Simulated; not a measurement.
**CuF (model cell, started as wurtzite): a soft mode frozen in**

Aim: this structure of CuF (model cell, started as wurtzite) is to be tested for unstable modes, and one is followed downhill.

Method: DFT PBEsol, scalar-relativistic, plane waves, PAW.

The structure was built from a prototype and need not be the compound's stable phase.

## Step 1: Set-up

It takes space group P6_3mc (No. 186, hexagonal). Conventional cell: a = 2.753 Å, b = 2.753 Å, c = 6.752 Å, α = 90.00°, β = 90.00°, γ = 120.00°. Nearest to Cu lie 4 F at 1.90 to 2.17 Å. Nearest to F lie 4 Cu at 1.90 to 2.17 Å. Farther neighbours and most contacts between anions are not listed.

## Step 2: Phonons on a q mesh

The cell comes from relaxations at this level that are not shown. The mesh has a single point along some directions, so zone-edge points there are not solved. Linear response on a 3×3×1 q mesh gives force constants as far as a supercell of that size would.

input.yaml reads:

```yaml
crystal:
  lattice:
    - [2.7533824351, -2.4657e-06, 0.0]
    - [-1.3766890822, 2.384500368, 0.0]
    - [0.0, 0.0, 6.7521585394]
  atoms:
    - { symbol: Cu, position: [0.3333333333, 0.6666666667, 0.047034047] }
    - { symbol: Cu, position: [0.6666666667, 0.3333333333, 0.547034047] }
    - { symbol: F, position: [0.3333333333, 0.6666666667, 0.327965953] }
    - { symbol: F, position: [0.6666666667, 0.3333333333, 0.827965953] }
kpoints:
  mp_grid: { grid: [15, 15, 6] }
hamiltonian:
  xc: pbesol
scf:
  occupations: { method: methfessel_paxton, width: 0.15 }
output:
  eigenvalues: true
phonons:
  method: dfpt
  qmesh: [3, 3, 1]
  temperatures: { t_max: 1000, t_step: 50 }
  qpath:
    path:
      - [[0.0, 0.0, 0.0], [0.5, 0.0, 0.0], [0.33333333, 0.33333333, 0.0], [0.0, 0.0, 0.0], [0.0, 0.0, 0.5], [0.5, 0.0, 0.5], [0.33333333, 0.33333333, 0.5], [0.0, 0.0, 0.5]]
      - [[0.5, 0.0, 0.5], [0.5, 0.0, 0.0]]
      - [[0.33333333, 0.33333333, 0.5], [0.33333333, 0.33333333, 0.0]]
    npoints: 10
```

Command:

```console
$ dft run input.yaml --threads 4 --pin off --max-ram 7168MiB --backend cpu --events-out ev --progress --plain --runs-dir out
```

Numbers of over 12 decimals in the logs are rounded to 6 here.

The log of the run:

```text
Engine: dft, aarch64-unknown-linux-gnu
Pseudopotentials: kind: paw
Pseudopotential: Cu, paw, valence charge 19, recommended cutoff 420 eV (normal), Cu.paw
Pseudopotential: F, paw, valence charge 7, recommended cutoff 420 eV (normal), F.paw
Functional definition: PBEsol
  exchange = pbesol_x
  correlation = pbesol_c
Crystal: 4 atoms, lattice volume = 44.331 Å³
Basis set: ecut = 420 eV, 857 PW (Γ), exchange–correlation on 40×40×96 points (8 copies of the dense FFT grid, shifted against one another)
Bands: 32, of which v1, the nominal top of the filled ones, is band 26 counted from 1 (25 counted from 0)
Symmetry: 12 space group operations
k-points: 108 of 1350 (time reversal used)
Non-local potential: Cu, projectors of the file, l = 0: 3, l = 1: 2, l = 2: 3, l = 3: 1
Non-local potential: F, projectors of the file, l = 0: 2, l = 1: 2, l = 2: 1
PAW form: soft (Blöchl's): semilocal exchange-correlation on the pseudo side does not see the compensation charge
PAW frozen core: Cu, regenerated for the run's functional, and the local potential with it (the file was generated under x = pbe(κ = 0.804, μ = 0.219515), c = pbe(β = 0.066725))
PAW frozen core: F, regenerated for the run's functional, and the local potential with it (the file was generated under x = pbe(κ = 0.804, μ = 0.219515), c = pbe(β = 0.066725))
PAW one-centre angular grid: Cu, 590 points (default); XC on 64 Gauss nodes
PAW one-centre angular grid: F, 110 points (default); XC on 64 Gauss nodes
Initial density: superposition of atomic densities (neutral atoms: chi_scale 0, normalization atom), corrected by the library's trained network
Initial wavefunctions: pseudopotential atomic-orbital guess
Functional: x = pbesol(κ = 0.804, μ = 0.123457), c = pbesol(β = 0.046)
SCF iter   1: F=—  HF=-14776.290032 eV  |F-HF|=—  |Δ(HF+E_count)|=         —  Δρ=2.26e-2  dr2=1.44e-1  ethr=1.77e-3  ⟨swp⟩=5.0  Hψ=12143  notcnv=0
preconditioner: auto → LDOS  [metal: Δε(μ)=0.063 eV  Ē_g=13.262 eV  σ=0.150 eV  W_gap=0.34  n_scr=24 (ndim 8)  ℏωp=33.5 eV  f_vac=0.035  D(μ)=1.13/eV (n_scr^D=4)  β→1.0]
SCF iter   2: F=—  HF=-14776.439340 eV  |F-HF|=—  |Δ(HF+E_count)|=   1.49e-1  S|Δr|=    0.00e0  Δρ=5.23e-2  dr2=6.66e-1  ethr=2.77e-4  ⟨swp⟩=2.0  Hψ=7593  notcnv=0  defer=183  recentre
SCF iter   3: F=—  HF=-14776.250602 eV  |F-HF|=—  |Δ(HF+E_count)|=   1.89e-1  S|Δr|=    0.00e0  Δρ=4.78e-3  dr2=6.40e-3  ethr=2.77e-4  ⟨swp⟩=2.0  Hψ=6546  notcnv=0  defer=183
SCF iter   4: F=—  HF=-14776.248777 eV  |F-HF|=—  |Δ(HF+E_count)|=   1.83e-3  S|Δr|=    0.00e0  Δρ=1.16e-3  dr2=4.31e-4  ethr=1.23e-5  ⟨swp⟩=2.0  Hψ=5403  notcnv=0  defer=167
SCF iter   5: F=—  HF=-14776.248736 eV  |F-HF|=—  |Δ(HF+E_count)|=   4.07e-5  S|Δr|=    0.00e0  Δρ=2.00e-4  dr2=7.16e-6  ethr=8.28e-7  ⟨swp⟩=2.1  Hψ=4325  notcnv=0  defer=167
SCF iter   6: F=—  HF=-14776.248741 eV  |F-HF|=—  |Δ(HF+E_count)|=   5.14e-6  S|Δr|=    0.00e0  Δρ=1.98e-5  dr2=8.64e-8  ethr=1.38e-8  ⟨swp⟩=2.0  Hψ=4808  notcnv=0  defer=167
SCF iter   7: F=—  HF=-14776.248748 eV  |F-HF|=—  |Δ(HF+E_count)|=   6.82e-6  S|Δr|=    0.00e0  Δρ=6.54e-6  dr2=9.95e-9  ethr=1.66e-10  ⟨swp⟩=2.0  Hψ=5283  notcnv=0  defer=165
SCF iter   8: F=—  HF=-14776.248748 eV  |F-HF|=—  |Δ(HF+E_count)|=  7.00e-10  S|Δr|=    0.00e0  Δρ=2.14e-6  dr2=1.26e-9  ethr=1.91e-11  ⟨swp⟩=2.4  Hψ=5274  notcnv=0  defer=165
SCF iter   9: F=-14776.248748 eV  HF=-14776.248748 eV  |F-HF|=0.00e0  |Δ(HF+E_count)|=  2.09e-10  S|Δr|=    0.00e0  Δρ=1.24e-7  dr2=2.46e-12  ethr=1.00e-12  ⟨swp⟩=8.8  Hψ=19443  notcnv=0
SCF 1 converged in 9 iterations: F = -14776.248748 eV  dr2 = 2.46e-12
  greatest PAW one-centre occupation: 1.000 electrons in one spin orbital (limit 2), on the Cu atom at site 1 (counted from 0), in its partial waves of l = 0
NSCF: frozen V_eff on 108 k-points
WARN: eigensolver did not converge (k=0): 1 band(s) unlocked after 20 sweeps at ethr=1.59e-12 eV (storage-precision floor; scheduled 1.00e-12 eV) (lowest unlocked band 31, counted from 0; max residual 9.79e-5 eV among the unlocked bands, 9.79e-5 eV over every band; other slots of this pass that fall short are told together in one closing line; warning suppressed until the next SCF loop or pass starts)
WARN: eigensolver did not converge in 4 slots of this pass, the one above among them; of largest residual over every band (k=1): 1 band(s) unlocked (lowest unlocked band 31, counted from 0; max residual 1.09e-2 eV among the unlocked bands, 1.09e-2 eV over every band); of lowest unlocked band (k=0): band 31
NSCF: frozen V_eff on 676 k-points
DFPT response loops at q = (0, 0, 0) (fractional): preconditioner auto → Kerker (q_TF=auto, 2.802 Å⁻¹) (partly filled bands, converged f_vac=0.031); β = 1.00, the filter's whole step (`scf.mixing.beta` (0.50) is not read by the response loops under this deck's `scf.mixing.preconditioner`; to damp them name `kerker` or `kerker_dos`, under which they read `scf.mixing.beta`, and type it under 1.00, their step now; both keys bind the ground state too); Broyden in place of MSR1
NSCF: frozen V_eff on 2700 k-points
DFPT response loops at q = (0, 0.333333, 0) (fractional): mixed as the last ones told, above
NSCF: frozen V_eff on 2700 k-points
DFPT response loops at q = (0.333333, 0.333333, 0) (fractional): mixed as the last ones told, above
SCF converged after 9 iterations
Stability not checked: this state was not tested for a lower state beside it, because cold or Methfessel-Paxton smearing, or corrected tetrahedra, fill the levels in a way that the test cannot read (fill_not_monotonic; see scf.lower_state_search)
Free energy (F): -14776.248748 eV
Harris-Foulkes:  -14776.248748 eV  (|F-HF|=0.00e0)
Internal energy: -14776.258442 eV  (E = F + TS)
E sigma→0 (E₀):  -14776.251171 eV
Entropy (-TS):   0.009694 eV (2.423 meV/atom)
Fermi energy:    9.997528 eV
Step filling:    the computed levels leave a gap of 0.0807 eV = 0.5 smearing widths at the electron count; against every level under it full and every level over it empty, smearing changes F+E_penalty+E_count by +4.383 meV and its σ→0 estimate by +1.960 meV
--- Per-component energies (eV) ---
  E_band       = -930.486031
  E_kinetic    = 1009.658099
  E_local      = -10379.171922  (includes V_loc(G=0)·N_el)
  E_nonlocal   = 959.681949
  E_hartree    = 4488.493057
  E_xc         = -329.328350
  E_vxc        = -425.785183  (∫ρ·V_xc dr)
  E_paw        = -3662.488026  (= ΣΔE_a)
  E_vpaw       = -1071.859268  (= ΣTr[D̂ρ^β])
  E_aug_tail   = 0.004343  (compensation charges beyond the density's cutoff)
  E_ewald      = -6863.604880
  E_core_change = 0.497290  (= ΣΔE_core)
  E_smearing   = 0.009694  (= −TS)
  E_closure    = 0.000000  (closes the sum)
  Σ components = -14776.248748   (vs F -14776.248748, Δ=0.00e0)
--- Band table (eV; the first three rows and the last of 108) ---
  k-point 0: bands = [... 22 lower, 9.0644, 9.0644, 9.6098, 9.6098, 10.0328, 13.1977, 15.7825, 21.5616, ... 2 higher]
  k-point 1: bands = [... 22 lower, 9.1095, 9.1095, 9.5776, 9.5776, 10.1488, 12.7616, 16.2760, 20.8566, ... 2 higher]
  k-point 2: bands = [... 22 lower, 9.2213, 9.2213, 9.4876, 9.4876, 10.5137, 11.9343, 17.2907, 19.6711, ... 2 higher]
  k-point 107: bands = [... 22 lower, 9.1875, 9.1875, 9.8088, 9.8088, 16.4097, 16.4097, 17.0373, 17.0373, ... 2 higher]
--- Phonons (Γ-DFPT): 4 representative perturbations + reference (Σ response iterations 14) ---
  ASR residual: 1.286e-4 → 0.000e0 eV/Å²; symmetrization residual: 2.293e-6 eV/Å²
  ASR residual per site (eV/Å²): 1.08e-4 1.08e-4 1.29e-4 1.29e-4
  Γ frequencies (cm⁻¹): -55.31 -55.31 -48.91 -48.91 0.00 0.00 0.00 109.24 109.24 269.01 423.42 438.27
--- Phonons (arbitrary-q DFPT): 3 irreducible q on the 3×3×1 mesh ---
  q = [0.0000, 0.0000, 0.0000] (star 1, of the zone-centre solve; hermiticity 3.29e-7, symmetrization 5.97e-8): -55.31 -55.31 -48.91 -48.91 -0.00 0.00 0.00 109.24 109.24 269.01 423.42 438.27
  q = [0.0000, 0.3333, 0.0000] (star 6, 12 solved perturbations in 13680 linear systems a pass and spin channel, the states on 1350 of 1350 k-point pairs; hermiticity 4.13e-7, symmetrization 8.31e-7): 14.48 30.53 35.71 62.94 101.68 109.37 171.69 213.27 251.71 277.37 384.10 401.02
  q = [0.3333, 0.3333, 0.0000] (star 2, 4 solved perturbations in 3192 linear systems a pass and spin channel, the states on 1350 of 1350 k-point pairs; hermiticity 4.95e-7, symmetrization 1.55e-7): 49.85 64.59 64.59 66.56 157.08 157.08 213.23 257.84 265.24 265.24 377.04 377.04
  sum rule: each row above includes the acoustic sum rule's correction from the zone centre's row sums; it moved no ω² by more than (1.36 cm⁻¹)²
  mesh force constants: q→R imaginary residual 0.00e0; ASR residual 1.286e-4 → 0.000e0 eV/Å²; symmetrization residual 3.553e-15 eV/Å²
  interpolated dispersion: 93 rows × 12 modes
  density of states and harmonic sums: on the 27×27×9 q-mesh, interpolated from the force constants of a 3×3×1 supercell (no non-analytic term)
  largest difference from the sums on the solved wave vectors: F 2.22e-2 eV, S 5.32e-5 and C_V 2.08e-5 eV/K
  zero-point energy: 0.128775 eV/cell   skipped modes (ω ≤ 0): 257, of them read as no rigid motion or as one in doubt: 254 (5.368e-1 modes/cell left out, lowest -55.31 cm⁻¹)   left out of the sums: 4.48e-2 of the cell's modes: C_V's classical limit lies that fraction below 3 k_B per atom; for a crystal, a wire or a layer, F and S can be off by more, and a phonons.interpolated_qmesh denser along its periods is the remedy for the sampling
```

The job ended after 12 min (4 threads of Arm Neoverse V2, shared host; peak memory 4.1 GiB; 48 min of CPU time).

This run has no spin polarisation, although Cu can carry a moment.

Numbers from this step:

```yaml
volume_per_atom: 11.08 Å³
gap_on_the_k_mesh: 0.08065 eV
sum_rule_residual_before_enforcement: 1.29e-4 eV/Å²
point_group: 6mm
highest_optical_mode_at_the_zone_centre_no_lo_to_term: 438.3 cm⁻¹
lowest_optical_zone_centre_mode: -55.31 cm⁻¹
lowest_mode_on_the_q_mesh_acoustic_modes_at_gamma_apart: -55.31 cm⁻¹
highest_frequency_at_a_solved_wavevector_no_lo_to_term_at_gamma: 438.3 cm⁻¹
```

Frequencies (cm⁻¹) solved at each irreducible wavevector; negative means imaginary. Frequencies by wavevector, by row:

| q in reciprocal lattice units | star | mode 1 | mode 2 | mode 3 | mode 4 | mode 10 | mode 11 | mode 12 |
| --- | --- | --- | --- | --- | --- | --- | --- | --- |
| 0 0 0 | 1 | -55.3 | -55.3 | -48.9 | -48.9 | 269 | 423.4 | 438.3 |
| 0 0.3333 0 | 6 | 14.5 | 30.5 | 35.7 | 62.9 | 277.4 | 384.1 | 401 |
| 0.3333 0.3333 0 | 2 | 49.9 | 64.6 | 64.6 | 66.6 | 265.2 | 377 | 377 |

Symmetry leaves 3 wavevectors to solve. The lowest mode among them, the acoustic zeros apart, lies at Γ and is imaginary, 55.3i cm⁻¹, so the energy falls along it.

## Step 3: The mode frozen in, largest atomic shift 0 Å

The mode followed lies at Γ with frequency 55.3i cm⁻¹ and is 2-fold degenerate, the softest among the wavevectors solved. At small amplitude the distorted cell has space group no. 8 by a symmetry search on the positions. The undistorted cell that holds it gives the zero of energy on the same k mesh.

input.yaml, the sections that differ from step 2:

```yaml
output:
  forces: true
  stress: true
  eigenvalues: true
# crystal, kpoints, hamiltonian, scf: as in step 2
# phonons: removed
```

The log of the run:

```text
[...]
Crystal: 4 atoms, lattice volume = 44.331 Å³
Basis set: ecut = 420 eV, 857 PW (Γ), exchange–correlation on 40×40×96 points (8 copies of the dense FFT grid, shifted against one another)
Bands: 32, of which v1, the nominal top of the filled ones, is band 26 counted from 1 (25 counted from 0)
Symmetry: 12 space group operations
[...]
k-points: 108 of 1350 (time reversal used)
[...]
k-point 0: bands = [... 22 lower, 9.0643, 9.0643, 9.6097, 9.6097, 10.0328, 13.1977, 15.7825, 21.5616, ... 2 higher]
  k-point 1: bands = [... 22 lower, 9.1094, 9.1094, 9.5775, 9.5775, 10.1488, 12.7616, 16.2760, 20.8566, ... 2 higher]
  k-point 2: bands = [... 22 lower, 9.2212, 9.2212, 9.4876, 9.4876, 10.5136, 11.9343, 17.2907, 19.6711, ... 2 higher]
  k-point 107: bands = [... 22 lower, 9.1874, 9.1874, 9.8087, 9.8087, 16.4097, 16.4097, 17.0372, 17.0372, ... 2 higher]
[key lines of the parts left out:]
SCF converged after 7 iterations
Free energy (F): -14776.248748 eV
Fermi energy:    9.997492 eV
P = ⅓ Tr σ = 0.0017 GPa (0.017 kbar)
```

It took 3.5 s on 4 threads; peak memory 0.37 GiB.

This step gave:

- pressure: 0.001689 GPa
- gap on the k-mesh: 0.08066 eV
- energy from the undistorted cell: 0 meV/atom

The run ends at a pressure of 0.00 GPa.

## Step 4: The mode frozen in, largest atomic shift 0.14 Å

The atoms are moved along the unstable eigenvector, the largest shift by 0.14 Å, with the cell fixed.

input.yaml reads:

```yaml
crystal:
  lattice:
    - [2.7533824351, -2.4657e-06, 0.0]
    - [-1.3766890822, 2.384500368, 0.0]
    - [0.0, 0.0, 6.7521585394]
  atoms:
    - { symbol: Cu, position: [0.3245566637, 0.6491133274, 0.047034047] }
    - { symbol: Cu, position: [0.657889997, 0.315779994, 0.547034047] }
    - { symbol: F, position: [0.3626896032, 0.7253792063, 0.327965953] }
    - { symbol: F, position: [0.6960229365, 0.392045873, 0.827965953] }
kpoints:
  mp_grid: { grid: [15, 15, 6] }
hamiltonian:
  xc: pbesol
scf:
  occupations: { method: methfessel_paxton, width: 0.15 }
output:
  forces: true
  stress: true
  eigenvalues: true
  write_density: true
  write_potential: true
  elf: true
  volumetric_format: npy
```

The log of the run:

```text
[...]
Crystal: 4 atoms, lattice volume = 44.331 Å³
Basis set: ecut = 420 eV, 857 PW (Γ), exchange–correlation on 40×40×96 points (8 copies of the dense FFT grid, shifted against one another)
Bands: 32, of which v1, the nominal top of the filled ones, is band 26 counted from 1 (25 counted from 0)
Symmetry: 2 space group operations
[...]
k-points: 368 of 1350 (time reversal used)
[...]
k-point 0: bands = [... 22 lower, 9.0460, 9.0625, 9.5229, 9.6119, 10.0259, 13.2288, 15.7681, 21.5724, ... 2 higher]
  k-point 1: bands = [... 22 lower, 9.0765, 9.0860, 9.5017, 9.5936, 10.1547, 12.7925, 16.2616, 20.8572, ... 2 higher]
  k-point 2: bands = [... 22 lower, 9.1347, 9.1403, 9.4638, 9.5509, 10.5370, 11.9667, 17.2743, 19.6604, ... 2 higher]
  k-point 367: bands = [... 22 lower, 9.2072, 9.4841, 9.7026, 9.8964, 13.1635, 14.1288, 19.4505, 19.7567, ... 2 higher]
[key lines of the parts left out:]
SCF converged after 9 iterations
Free energy (F): -14776.252562 eV
Fermi energy:    10.007266 eV
P = ⅓ Tr σ = 0.0674 GPa (0.674 kbar)
```

Run time: 15 s. Hardware: 4 threads; peak memory 0.63 GiB.

Numbers from this step:

```yaml
pressure: 0.06738 GPa
gap_on_the_k_mesh: 0.06947 eV
energy_from_the_undistorted_cell: -0.868 meV/atom
```

The energy, extrapolated to zero smearing, is -0.87 meV/atom against the undistorted cell.

The run ends at a pressure of 0.07 GPa, with forces up to 0.13 eV/Å.

## Step 5: Energy along the mode, all amplitudes (two of the runs are shown above)

An imaginary frequency means negative curvature, so the energy should fall and then rise again as anharmonic terms take over.

This step gave:

- depth at the lowest point sampled: 0.868 meV/atom
- largest atomic shift at that point: 0.14 Å

Energy from the parent against largest atomic shift:

| largest atomic shift (Å) | energy from the parent (meV/atom) |
| --- | --- |
| 0.000 | 0 |
| 0.040 | -0.1 |
| 0.080 | -0.371 |
| 0.140 | -0.868 |
| 0.220 | -0.441 |
| 0.320 | 5.97 |

Displacement at unit largest shift by atom:

| atom | x (Å) | y (Å) | z (Å) | size |
| --- | --- | --- | --- | --- |
| Cu1 | 0.00 | -0.30 | 0.00 | 0.30 |
| Cu2 | 0.00 | -0.30 | 0.00 | 0.30 |
| F3 | 0.00 | 1.00 | 0.00 | 1.00 |
| F4 | 0.00 | 1.00 | 0.00 | 1.00 |

The lowest of the steps tried is at 0.14 Å, 0.868 meV/atom below the parent; the bottom of the well need not coincide with a step.

(Part 1 of 3 ends here.)

[Logs are printed without paths, hosts, clocks, repeated set-up lines and the standing remarks that a program may print on its own settings, such as how far it seeks lower states.]

[Hosts, paths, dates, database ids (printed as entryN), source tags and the programs' standing remarks are cut or masked in the printed files.]
